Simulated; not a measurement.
# Calculated records

```
Ba8Si5Sn3 (Sn on 38 % of the Si sites, one arrangement): unfolded bands
1.0
    -2.56688    6.06875   -4.32562
    -2.56688    6.06875    4.32562
     7.70062    6.06875    0.00000
Ba Si Sn
8 5 3
Direct
  0.52592 0.76672 0.42260
  0.76539 0.02827 0.93883
  0.02021 0.28345 0.42823
  0.27004 0.51155 0.93426
  0.73132 0.47917 0.07154
  0.98967 0.71211 0.56383
  0.22889 0.97895 0.07237
  0.47126 0.24279 0.57101
  0.29616 0.54285 0.27412
  0.03154 0.30488 0.78322
  0.97009 0.69207 0.21495
  0.43843 0.21630 0.22009
  0.71315 0.44150 0.72011
  0.56497 0.79631 0.78274
  0.79693 0.05068 0.28932
  0.18602 0.95239 0.71279
# method: DFT, PBE, plane-wave PAW, default files, scalar-relativistic
# program: unnamed code
# settings of one run: cutoff 420 eV, 4×4×4 k-mesh, Fermi-Dirac occupations, smearing width 0.05 eV, photon energies (21.2, 40.8, 60, 1486.7, 9251.7) eV, gaussian fwhm 0.6 eV, lorentzian fwhm at zero 0.05 eV, lorentzian slope 0.08 eV per eV, sample temperature 20 K, light linear, emission gaussian fwhm 0.5 eV, DOS method Gaussian, spectral half width 0.05 eV, supercell matrix ([-1, 0, -1], [-1, 0, 1], [1, 2, 0]), paw
# cost: 2 runs, 5.2 min in all on 4 threads of Arm Neoverse V2, shared host (the runs of this entry)
# notes: The structure was built from a prototype and need not be the compound’s stable phase. The program’s warnings: gradients without spin orbit. Spin–orbit coupling is left out, which matters for the heavy atoms here.
# least gap of the main run, on its meshes and path: under 0.05 eV or none
# weight of the stored levels near the edges (6 eV each way at most) held by levels of under half a state: 24 %, in 23.9 levels a point
# strongest listed peak within 13 eV of the zero, at 1486.7 eV: 1.1 eV binding, led by Sn 5p
# strongest listed peak within 13 eV of the zero, at 21.2 eV: 1.0 eV binding, led by Sn 5p
```

[Logs are printed without paths, hosts, clocks, repeated set-up lines and the standing remarks that a program may print on its own settings, such as how far it seeks lower states.]

[Hosts, paths, dates, database ids (printed as entryN), source tags and the programs' standing remarks are cut or masked in the printed files.]

[Maps of the electrostatic potential energy from the program leave out the sawtooth potential of an applied field or a dipole correction, so their vacuum need not be flat; work functions include it.]
